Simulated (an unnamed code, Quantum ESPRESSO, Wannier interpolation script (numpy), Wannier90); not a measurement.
## free-standing square Ti monolayer, spacing 2.904 A: anisotropy of the anomalous Hall effect

Aim: see how the Hall vector of free-standing square Ti monolayer, spacing 2.904 A follows the direction of the moments.

Calculated with the unnamed code; PBEsol, plane waves, spinors with spin–orbit coupling; Wannier interpolation.

## 1. Set-up

The cell holds 1 atom: 1 Ti. Its edges and angles: a = 2.904 Å, b = 2.904 Å, c = 14.000 Å, α = 90.0°, β = 90.0°, γ = 90.0°. model lattice. Vacuum lies along c.

 

## 2. SCF on spinors, the unnamed code

Without spin–orbit coupling the anomalous Hall conductivity of a collinear magnet vanishes, so the run uses two-component states. It also sets the energy scale for the windows of the Wannier step. With the coupling on, the direction of the moments lowers the symmetry and decides which components may be finite. A path through the zone is solved too, as a test for the model.

Starting order: parallel moments, majority spin along (0.00, 0.00, 1.00).

File input.yaml:

```yaml
crystal:
  lattice:
    - [2.904, 0.0, 0.0]
    - [0.0, 2.904, 0.0]
    - [0.0, 0.0, 14.0]
  atoms:
    - { symbol: Ti, position: [0.0, 0.0, 0.5], spin: 1.0, spin_axis: [0.0, 0.0, 1.0] }
kpoints:
  mp_grid: { grid: [7, 7, 1] }
  band_path:
    path: [[0.0, 0.0, 0.0], [0.0, 0.5, 0.0], [0.5, 0.5, 0.0], [0.0, 0.0, 0.0]]
    npoints: 15
scf:
  occupations: { method: fermi_dirac, width: 0.05 }
  n_extra_bands: 16
  max_iter: 120
hamiltonian:
  xc: pbesol
  pseudopotentials: { kind: nc_fr }
magnetization:
  noncollinear: true
  spin_orbit: true
basis:
  ecutwfc: 910.0
output:
  write_bands: true
  eigenvalues: true
checkpoint:
  write: ck
```

Command:

```
dft run input.yaml --threads 2 --pin off --max-ram 6144MiB --backend cpu --events-out ev --progress --plain --runs-dir out
```

Numbers of over 12 decimals in the logs are rounded to 6 here.

Output:

```text
Warning: basis.ecutwfc = 910 eV is below the records' recommended 1142.878222 eV, and the density's cutoff is lower with it unless basis.ecutrho_ratio is high enough to keep the records' density cutoff: compare with a run at a higher cutoff
scf.n_extra_bands = 16 over 12 filled bands (N_el = 12.0): the run solves 28 bands
Engine: dft, x86_64-unknown-linux-gnu
Pseudopotentials: kind: nc_fr
[...]
k-point 0: bands = [... 8 lower, -5.5195, -4.4010, -2.8441, -1.9996, -1.4643, -1.1323, -0.6435, -0.2696, ... 12 higher]
  k-point 1: bands = [... 8 lower, -5.0920, -3.9692, -2.6307, -1.8244, -1.6917, -0.9335, -0.4505, -0.3352, ... 12 higher]
  k-point 2: bands = [... 8 lower, -4.0119, -2.8297, -2.1740, -2.0912, -1.3446, -0.6415, -0.5150, -0.0967, ... 12 higher]
  k-point 9: bands = [... 8 lower, -2.9624, -2.1509, -1.8499, -1.7472, -0.5133, -0.1738, -0.0575, 0.7440, ... 12 higher]
[key lines of the parts left out:]
SCF converged after 18 iterations
Magnetization: |M| = 2.2194 μB,  M = (+0.0000, -0.0000, +2.2194) μB
Free energy (F): -1610.854466 eV
Fermi energy:    -1.296606 eV
```

Elapsed: 39 s, on 2 threads of Intel Xeon at 2.70GHz, shared host; peak memory 0.81 GiB.

Numbers from this step:

| Quantity | Value |
| --- | --- |
| Fermi energy | -1.297 eV |
| magnetization | 2.219 μB |

The run ends ferromagnetic, in the typed pattern.

The cutoff lies under the one recommended for these potentials, to save time; total energies need not be converged at it.

## 3. The Wannier set

Hall sums need up to millions of k-points, far too many to solve directly. Wannier functions carry the Hamiltonian from a coarse mesh to any point. States in the frozen window are kept exactly on the mesh, and the wide outer window gives the s and p orbitals states to project on.

Trial orbitals: Ti 4s, Ti 4p and Ti 3d (18 spinor functions). The windows are counted from the Fermi energy of the run before: outer to 38.0 eV above it, frozen to 3.0 eV.

input.yaml, the sections that differ from step 2:

```yaml
kpoints:
  mp_grid: { grid: [7, 7, 1] }
checkpoint:
  read: ck
  post_process_only: true
output:
  wannier:
    kmesh: [5, 5, 1]
    projections:
      - { species: Ti, l: s, shell: 4 }
      - { species: Ti, l: p, shell: 4 }
      - { species: Ti, l: d, shell: 3 }
    seedname: w
    disentanglement: { window: [-5.67, 36.7], frozen_window: [-5.67, 1.7] }
# crystal, scf, hamiltonian, magnetization, basis: as in step 2
```

Output:

```text
[...]
Ti: the file doesn't list 4p, so it is added from the neutral free atom
[...]
Crystal: 1 atoms, lattice volume = 118.065 Å³
Basis set: ecut = 910 eV, 7317 PW (Γ)
Bands: 28, of which v1, the nominal top of the filled ones, is band 12 counted from 1 (11 counted from 0)
Symmetry: 8 space group operations + 8 with time reversal
[...]
k-points: 10 of 49 (time reversal used)
[...]
--- Band table (eV; the first three rows and the last of 10) ---
  k-point 0: bands = [... 8 lower, -5.5195, -4.4010, -2.8441, -1.9996, -1.4643, -1.1323, -0.6435, -0.2696, ... 12 higher]
  k-point 1: bands = [... 8 lower, -5.0920, -3.9692, -2.6307, -1.8244, -1.6917, -0.9335, -0.4505, -0.3352, ... 12 higher]
  k-point 2: bands = [... 8 lower, -4.0119, -2.8297, -2.1740, -2.0912, -1.3446, -0.6415, -0.5150, -0.0967, ... 12 higher]
  k-point 9: bands = [... 8 lower, -2.9624, -2.1509, -1.8499, -1.7472, -0.5133, -0.1738, -0.0575, 0.7440, ... 12 higher]
[key lines of the parts left out:]
Magnetization: |M| = 2.2194 μB,  M = (+0.0000, -0.0000, +2.2194) μB
Free energy (F): -1610.854466 eV
Fermi energy:    -1.296606 eV
```

Run time: 3.8 min. Hardware: 2 threads; peak memory 2.2 GiB.

The run warns that some states missed the solver's threshold; the test on the path below shows whether that reached the model.

The run wrote the overlaps, projections and energies for the next step.

## 4. Interpolation on dense meshes

Now the model is summed over the zone. Several meshes show the convergence; the finer ones use the symmetry of the state to skip equivalent points.

A script picks the subspace from the projections, lowers the spread by a short descent, and takes spin and orbital operators from the orthonormalised projections. Pairs of states closer than 0.02 eV are damped in the spin and orbital sums (the key broadening serves the optics alone). Meshes are rounded to multiples of the Wannier mesh, and the results are averaged over the point group, which imposes its zeros and equalities. The tops of the windows are set anew from the energies on the Wannier mesh. The cell holds 14.0 Å along the normal, vacuum included. Logs give S/cm of that cell; tables and results give the sheet's conductance, and components with a current or field along the normal have no meaning. The axis is that of the majority spin, which the programs print as a positive magnetization.

File berry.in:

```
seed = w
model = projections
fermi_energy = -1.29661
temperature = 100
threads = 2
electrons = 4
moments = 0.000 -0.000 1.362
meshes = 55 55 1  120 120 1  180 180 1
reduce_mesh = true
outer_window = -5.67 36.56
frozen_window = -5.67 1.70
subspace_iterations = 15
spread_steps = 150
start = atomic
broadening = 0.2
plane = -0.5 -0.5 -0.0  1 0 0  0 1 0
plane_points = 61
node_window = 0.2
node_mesh = 14
tight_binding_limit = true
bands_file = bands.tsv
path = 0 0 0  0 0.5 0  0.5 0.5 0  0 0 0
check_window = 1.5
```

Command:

```
python berry.py berry.in
```

Output:

```text
Wannier interpolation of Berry-phase quantities

 bands 147, functions 18, k-points 25 (5 5 1), neighbours 6
 states in the outer window: 114 to 138; frozen: 10 to 13
 subspace: Omega_I = 17.9175 A^2 after 15 iterations; least singular value of the projections 9.06e-02; spread descent 39 steps; share on the trial orbitals 0.9568
 total spread 29.7674 A^2
   n      centre (A)                     spread (A^2)
   1    0.0000    0.0000    7.0002     2.2286
   2    0.0000    0.0000    7.0010     2.2252
   3    0.0000    0.0000    6.9997     3.5356
   4    0.0000    0.0000    6.9989     2.7790
   5    0.0000    0.0000    7.0000     2.2296
   6    0.0000    0.0000    7.0000     2.2871
[...]
sums are averaged over 16 operations of the point group (8 with time reversal)
 Fermi level of the model for 4 electrons at 100 K: -1.3510 eV (-54 meV from the typed one)

 bands on the path within 1.5 eV of the Fermi level: miss against the run's own, r.m.s. 27.2 meV, largest 244 meV (688 levels)
 model ready after 5 s

 anomalous Hall conductivity at the Fermi level (S/cm)
   mesh            T = 0: yz          zx          xy    |  T: yz          zx          xy       seconds   points summed
   55   55    1          0.0         0.0         8.8  |         0.0         0.0         8.7       1.1      3025
  120  120    1          0.0         0.0         8.7  |         0.0         0.0         8.7       0.9      2275
  180  180    1          0.0         0.0         8.7  |         0.0         0.0         8.7       1.7      4750
 mesh 55 55 1: spin Hall z:xy x:yz y:zx      -6.6      -0.4      -1.6; orbital     795.4     -18.6     367.3; Nernst   0.000   0.000   0.004
 mesh 120 120 1: spin Hall z:xy x:yz y:zx      -6.6      -0.4      -1.6; orbital     795.0     -18.8     367.4; Nernst   0.000   0.000   0.004
 mesh 180 180 1: spin Hall z:xy x:yz y:zx      -6.6      -0.4      -1.6; orbital     795.5     -18.8     368.0; Nernst   0.000   0.000   0.004
 without the off-diagonal position elements, mesh 120 120 1, at T:         0.0         0.0         8.7
 largest part removed by the averaging on the shifted mesh 55 55 1 (noise of model and mesh): ahc 0, shc 0, ohc 2

 at the Fermi level, T = 100 K: states below 4.000, density of states 1.833 /eV a cell
 anomalous Nernst conductivity yz zx xy (A/(m K)):     0.000     0.000     0.004
 plasma energies xx yy zz (eV):    2.870    2.870    0.000
 spin moment of the model (muB):    0.000    0.000    2.194
 orbital moment about the atoms (muB):   0.0000   0.0000  -0.0268
 spin Hall conductivity ((hbar/e) S/cm); rows current, columns field
   x         0.0        0.0        0.0
             0.0        0.0       -0.4
             0.0        1.6        0.0
   y         0.0        0.0        0.4
             0.0        0.0        0.0
            -1.6        0.0        0.0
   z         0.0       -6.6        0.0
             6.6        0.0        0.0
             0.0        0.0        0.0
 orbital (atom-centred) Hall conductivity ((hbar/e) S/cm); rows current, columns field
   x         0.0        0.0        0.0
             0.0        0.0      -18.8
             0.0     -368.0        0.0
   y         0.0        0.0       18.8
             0.0        0.0        0.0
           368.0        0.0        0.0
   z         0.0      795.5        0.0
          -795.5        0.0        0.0
             0.0        0.0        0.0
[...]
curvature map on 61 x 61 points: largest |Omega| x y z (A^2)        0.0        0.0        0.3

 touching points of neighbouring bands within 0.2 eV: 11 found (0 s; the search isn't exhaustive)
    k (fractional)              lower band  E-EF (eV)  Chern number
  -0.4111   0.2217   0.0000        3      -0.120 line or unresolved
   0.2217  -0.4111   0.0000        3      -0.120 line or unresolved
   0.4574   0.0784   0.0000        3       0.067 line or unresolved
   0.0784   0.4574   0.0000        3       0.067 line or unresolved
  -0.2857  -0.2704   0.0000        4       0.136 line or unresolved
   0.2276   0.4257   0.0000        3      -0.102 line or unresolved
   0.4257   0.2276   0.0000        3      -0.102 line or unresolved
   0.3002  -0.2621   0.0000        4       0.145 line or unresolved
  -0.2621   0.3002   0.0000        4       0.145 line or unresolved
  -0.0789   0.4547   0.0000        3       0.057 line or unresolved
   0.4547  -0.0789   0.0000        3       0.057 line or unresolved

 done after 10 s
```

It took 11 s on 2 threads; peak memory 0.29 GiB.

Counting electrons on the dense mesh moves the Fermi energy by -54 meV from the typed one; the mesh and smearing of the self-consistent run and the miss of the model all enter. All sums of the script use the moved value.

The model follows the run's bands within 1.5 eV of the Fermi energy to 27 meV r.m.s. and 244 meV at worst, inside the 50 and 400 meV that were set as limits.

On the meshes from coarse to fine the Hall conductance at 100 K reads 0.032, 0.031 and 0.031 e²/h. The value is small.

On the meshes from coarse to fine the spin Hall component z:xy at 100 K reads -0.024, -0.024 and -0.024 (hbar/e) e²/h. The value is small.

T = 100 K, mesh [180, 180, 1]. Anomalous Hall conductivity, xy against shift of the Fermi energy, zero at the neutral filling:

```
shift of the Fermi energy (eV)  anomalous Hall conductivity, xy (e²/h)
                         -1.50                                   0.002
                         -1.40                                   0.004
                         -1.35                                   0.005
                         -1.25                                   0.008
                         -1.20                                   0.009
                         -1.10                                   0.013
                         -1.00                                  -0.084
                         -0.95                                  -0.008
                         -0.85                                    0.02
                         -0.75                                   0.057
                         -0.70                                   0.097
                         -0.60                                   0.632
                         -0.55                                   0.073
                         -0.45                                   0.479
                         -0.35                                   0.113
                         -0.30                                   0.082
                         -0.20                                   0.051
                         -0.10                                   0.039
                         -0.05                                   0.035
                          0.00                                   0.031
                          0.05                                   0.029
                          0.10                                   0.026
                          0.20                                   0.029
                          0.30                                   0.176
                          0.35                                  -0.011
                          0.45                                  -0.239
                          0.55                                  -0.295
                          0.60                                  -0.562
                          0.70                                   0.075
                          0.75                                   0.458
                          0.85                                   0.115
                          0.95                                   -0.18
                          1.00                                  -0.261
                          1.10                                   -0.48
                          1.20                                  -0.829
                          1.25                                  -0.075
                          1.35                                  -0.096
                          1.40                                  -0.172
                          1.50                                  -0.161
```

T = 100 K, mesh [180, 180, 1]. Spin Hall conductivity, z:xy against shift of the Fermi energy, zero at the neutral filling:

shift of the Fermi energy (eV), spin Hall conductivity, z:xy ((hbar/e) e²/h) and a bar from the least value:
```
    -1.50     -0.001 ###################
    -1.40     -0.002 ###################
    -1.35     -0.002 ###################
    -1.25     -0.004 ###################
    -1.20     -0.004 ###################
    -1.10     -0.007 ###################
    -1.00     -0.016 ###################
    -0.95     -0.015 ###################
    -0.85     -0.021 ##################
    -0.75     -0.034 #################
    -0.70     -0.051 ################
    -0.60     -0.296 
    -0.55     -0.101 #############
    -0.45     -0.216 #####
    -0.35     -0.060 ################
    -0.30     -0.045 #################
    -0.20     -0.031 ##################
    -0.10     -0.026 ##################
    -0.05     -0.025 ##################
     0.00     -0.024 ##################
     0.05     -0.023 ##################
     0.10     -0.024 ##################
     0.20     -0.029 ##################
     0.30     -0.044 #################
     0.35      0.006 ####################
     0.45      0.015 #####################
     0.55     -0.121 ############
     0.60     -0.226 #####
     0.70     -0.009 ###################
     0.75      0.068 ########################
     0.85      0.014 ####################
     0.95      0.055 #######################
     1.00      0.054 #######################
     1.10      0.067 ########################
     1.20      0.147 #############################
     1.25      0.158 ##############################
     1.35      0.015 #####################
     1.40     -0.012 ###################
     1.50     -0.013 ###################
```

## 5. Self-consistent run, the unnamed code

The moments are set along another axis, and the chain is run anew.

Starting order: parallel moments, majority spin along (1.00, 0.00, 0.00).

input.yaml, the sections that differ from step 3:

```yaml
crystal:
  lattice:
    - [2.904, 0.0, 0.0]
    - [0.0, 2.904, 0.0]
    - [0.0, 0.0, 14.0]
  atoms:
    - { symbol: Ti, position: [0.0, 0.0, 0.5], spin: 1.0, spin_axis: [1.0, 0.0, 0.0] }
kpoints:
  mp_grid: { grid: [7, 7, 1] }
  band_path:
    path: [[0.0, 0.0, 0.0], [0.0, 0.5, 0.0], [0.5, 0.5, 0.0], [0.0, 0.0, 0.0]]
    npoints: 15
output:
  write_bands: true
  eigenvalues: true
checkpoint:
  write: ck
# scf, hamiltonian, magnetization, basis: as in step 3
```

Command:

```
dft run input.yaml --threads 2 --pin off --max-ram 6144MiB --backend cpu --events-out ev --progress --plain --runs-dir out
```

Output:

```text
[...]
Crystal: 1 atoms, lattice volume = 118.065 Å³
Basis set: ecut = 910 eV, 7317 PW (Γ)
Bands: 28, of which v1, the nominal top of the filled ones, is band 12 counted from 1 (11 counted from 0)
Symmetry: 4 space group operations + 4 with time reversal
[...]
k-points: 16 of 49
Projection manifold: j_resolved (fully-relativistic pseudo-atomic orbitals)
[...]
k-point 0: bands = [... 8 lower, -5.5194, -4.4008, -2.8440, -1.9993, -1.4642, -1.1318, -0.6429, -0.2695, ... 12 higher]
  k-point 1: bands = [... 8 lower, -5.0920, -3.9690, -2.6306, -1.8245, -1.6912, -0.9331, -0.4503, -0.3348, ... 12 higher]
  k-point 2: bands = [... 8 lower, -4.0119, -2.8295, -2.1740, -2.0910, -1.3441, -0.6415, -0.5147, -0.0968, ... 12 higher]
  k-point 15: bands = [... 8 lower, -2.9623, -2.1506, -1.8493, -1.7479, -0.5122, -0.1732, -0.0578, 0.7443, ... 12 higher]
[key lines of the parts left out:]
SCF converged after 17 iterations
Magnetization: |M| = 2.2198 μB,  M = (+2.2198, +0.0000, +0.0000) μB
Free energy (F): -1610.854528 eV
Fermi energy:    -1.296548 eV
```

Elapsed: 48 s, on 2 threads; peak memory 0.85 GiB.

Numbers from this step:

```
Fermi energy  : -1.297 eV
magnetization : 2.220 μB
```

The run ends ferromagnetic, in the typed pattern.

(Part 1 of 2 ends here.)

[Logs and program files are shortened in this print: banners, set-up blocks, solver, clock and traceback lines can be left out without a mark of their own.]

[Logs are printed without paths, hosts, clocks, repeated set-up lines and the standing remarks that a program may print on its own settings, such as how far it seeks lower states.]

[Hosts, paths, dates, database ids (printed as entryN), source tags and the programs' standing remarks are cut or masked in the printed files.]

[Where a cell is said to come from a database of computed structures, the database is the Materials Project.]

[Lattice constants of own cells that a recipe calls measured were typed without a cited source.]

[This study's Quantum ESPRESSO runs used version 7.5.]
